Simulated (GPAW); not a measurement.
Consider rock-salt (TiN)1-x(ZrN)x, x = 0.5.

```xyz
16
Lattice="0.0000 4.4090 4.4090 4.4090 0.0000 4.4090 4.4090 4.4090 0.0000" Properties=species:S:1:pos:R:3 pbc="T T T"
Ti    8.8116    8.8109    8.8084
N     2.2039    4.3598    4.4070
Zr    6.6128    2.2062    4.4099
N     4.4584    6.6149    4.3576
Zr    2.2044    0.0031    2.2031
N     4.4097    4.3605    6.6104
Zr    4.4110    6.6147    6.6111
N     6.6656    6.6157    6.5634
Ti    4.4085    2.2104    6.6134
N     2.1565    2.2059    2.2540
Zr    6.6162    4.4118    6.6133
N     4.4097    4.4619    2.1991
Ti    2.2040    2.2060    4.4073
N     4.3597    2.2063    4.4563
Ti    4.4143    4.4175    4.4121
N     6.6109    4.4611    4.4073
```

Absorber: atom 2, with 1 Ti at 2.15 Å, 2 Zr at 2.20 Å, 2 Ti at 2.21 Å and 1 Zr at 2.26 Å (distorted octahedral). Method: GPAW, PBE, excited-electron core hole (neutral cell), 16-atom cell with 6.2 Å between holes, 6×6×6 k points, dipole transitions, Gaussian full width 0.9 eV up to 4 eV, rising linearly to 3.5 eV at 25 eV.

Q: Predict the near-edge structure at the N K edge.

Main maxima up to 24 eV above the zero (height): 2.5 eV (2.19), 6.6 eV (1.39) and 12.0 eV (1.30). A K edge sees empty p states; the first features are N p mixed into the empty d states of the Ti and Zr neighbours, and the broad ones above probably into the cations' higher empty bands. The total-energy difference is 405.29 eV. One term is added: -7.82 eV, since the hole is spin-paired here and a spin-polarised one costs that much less in the free atom (computed apart). The photon energy is then 397.47 eV. The functional leaves an error of a few eV in such absolute values.

The N K spectrum (energy from the lowest empty level; intensity scaled to a mean of 1 over the first 20 eV):

```tsv
E (eV)	isotropic	ε ∥ x	ε ∥ y	ε ∥ z
-2.0	0.00	0.00	0.00	0.00
-1.0	0.01	0.00	0.01	0.01
0.0	0.69	0.51	0.67	0.90
1.0	1.33	1.24	1.33	1.43
2.0	1.95	3.44	1.59	0.83
3.0	1.83	2.71	2.19	0.58
4.0	0.98	1.45	0.95	0.56
5.0	0.88	0.40	1.17	1.07
6.0	1.29	0.56	1.72	1.58
7.0	1.37	0.85	1.28	1.97
8.0	1.38	0.68	0.72	2.73
9.0	1.14	1.01	0.97	1.44
10.0	1.05	1.30	1.13	0.73
11.0	1.09	1.41	1.13	0.73
12.0	1.30	1.42	1.42	1.06
13.0	1.02	0.89	1.10	1.06
14.0	0.59	0.58	0.54	0.65
15.0	0.44	0.54	0.41	0.38
16.0	0.46	0.57	0.47	0.34
17.0	0.46	0.52	0.49	0.38
18.0	0.39	0.39	0.41	0.37
19.0	0.33	0.32	0.33	0.34
20.0	0.33	0.32	0.33	0.33
21.0	0.36	0.36	0.37	0.34
22.0	0.43	0.43	0.47	0.40
23.0	0.59	0.58	0.63	0.55
24.0	0.81	0.82	0.85	0.78
25.0	1.04	1.06	1.03	1.02
26.0	1.20	1.25	1.14	1.21
27.0	1.30	1.32	1.22	1.35
28.0	1.32	1.30	1.25	1.41
29.0	1.25	1.21	1.21	1.32
```

The holes are only 6.2 Å apart, so the shape is probably not converged with cell size; no larger cell was run here.

Measured cost of the runs behind these results (GPAW, PBE, ZrTiN2, 16 atoms, k-mesh 4×4×4, cutoff 500 eV), all on 4 MPI ranks of Intel Xeon Platinum 8223CL at 3.00GHz (Skylake/Cascade Lake), shared host:

| run | spectrum's k-mesh | empty bands | core hole | wall time |
| --- | --- | --- | --- | --- |
| SCF | – | – | – | 2.6 min |
| core-level spectrum | 6×6×6 | 130 | XCH | 12 min |

[Banner, clock and machine lines of the logs are left out without a mark of their own.]

[Logs are printed without paths, hosts, clocks, repeated set-up lines and the standing remarks that a program may print on its own settings, such as how far it seeks lower states.]

[Hosts, paths, dates, database ids (printed as entryN), source tags and the programs' standing remarks are cut or masked in the printed files.]

[Lists of maxima count a maximum above −3 eV only where it reaches 4 % of the highest in the window and stands out from its surroundings by 2 % of it (1.5 % where it reaches 55 %); shoulders and weaker maxima are passed over, and of the rest the first, up to two pre-edge ones and the few strongest are named.]
